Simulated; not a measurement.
```
! title: AlGa7N8 (Al on 12 % of the Ga sites, one arrangement): unfolded bands
! method: DFT, r2SCAN, plane-wave PAW, default files, scalar-relativistic
! program: unnamed code
! settings of one run: cutoff 500 eV, 4×4×4 k-mesh, Fermi-Dirac occupations, smearing width 0.02 eV, photon energies (21.2, 40.8, 1486.7, 5414.7) eV, gaussian fwhm 0.15 eV, lorentzian fwhm at zero 0.1 eV, lorentzian slope 0.03 eV per eV, sample temperature 20 K, light unpolarised, analyser angle 90 deg from the beam (unpolarised) or the polarisation (linear), emission gaussian fwhm 0.8 eV, DOS method Gaussian, spectral half width 0.05 eV, supercell matrix ([-1, 0, 1], [-1, 0, -1], [0, -2, 0]), paw
! cost: 3 runs, 5 min in all on 4 threads of Arm Neoverse N1, shared host (the runs of this entry)
! notes: The structure was built from a prototype and need not be the compound’s stable phase. Semilocal Kohn–Sham gaps are too small.
! least gap of the main run, on its meshes and path: 2.68 eV
! valence top among the solved points: 0.00 eV, weight 0.98 at (0.00, 0.00, 0.00) of the small cell's zone
! conduction bottom among the solved points: 2.68 eV, weight 0.99 at (0.00, 0.00, 0.00) of the small cell's zone
! weight of the stored levels near the edges (6 eV each way at most) held by levels of under half a state: 20 %, in 10.4 levels a point
! strongest listed peak within 13 eV of the zero, at 1486.7 eV: 5.9 eV binding, mostly Ga 4s
! strongest listed peak within 13 eV of the zero, at 21.2 eV: 1.3 eV binding, mostly N 2p
CELL_PARAMETERS angstrom
-3.17163 0.00000 5.14288
-3.17163 0.00000 -5.14288
3.17163 -5.49342 0.00000
ATOMIC_POSITIONS crystal
Ga 0.41569 0.91894 0.33463
Ga 0.41627 0.91730 0.83246
Ga 0.91748 0.41640 0.33387
Ga 0.91516 0.41618 0.83246
Ga 0.33260 0.33404 0.16634
Al 0.33246 0.33453 0.66699
Ga 0.83230 0.83374 0.16634
Ga 0.83278 0.83412 0.66690
N 0.60429 0.72945 0.33375
N 0.59932 0.72061 0.82966
N 0.11038 0.22977 0.34014
N 0.10905 0.23035 0.82966
N 0.52234 0.14503 0.16642
N 0.51712 0.15020 0.66732
N 0.02138 0.64407 0.16642
N 0.02137 0.64526 0.66663
```

[Logs are printed without paths, hosts, clocks, repeated set-up lines and the standing remarks that a program may print on its own settings, such as how far it seeks lower states.]

[Hosts, paths, dates, database ids (printed as entryN), source tags and the programs' standing remarks are cut or masked in the printed files.]

[Maps of the electrostatic potential energy from the program leave out the sawtooth potential of an applied field or a dipole correction, so their vacuum need not be flat; work functions include it.]
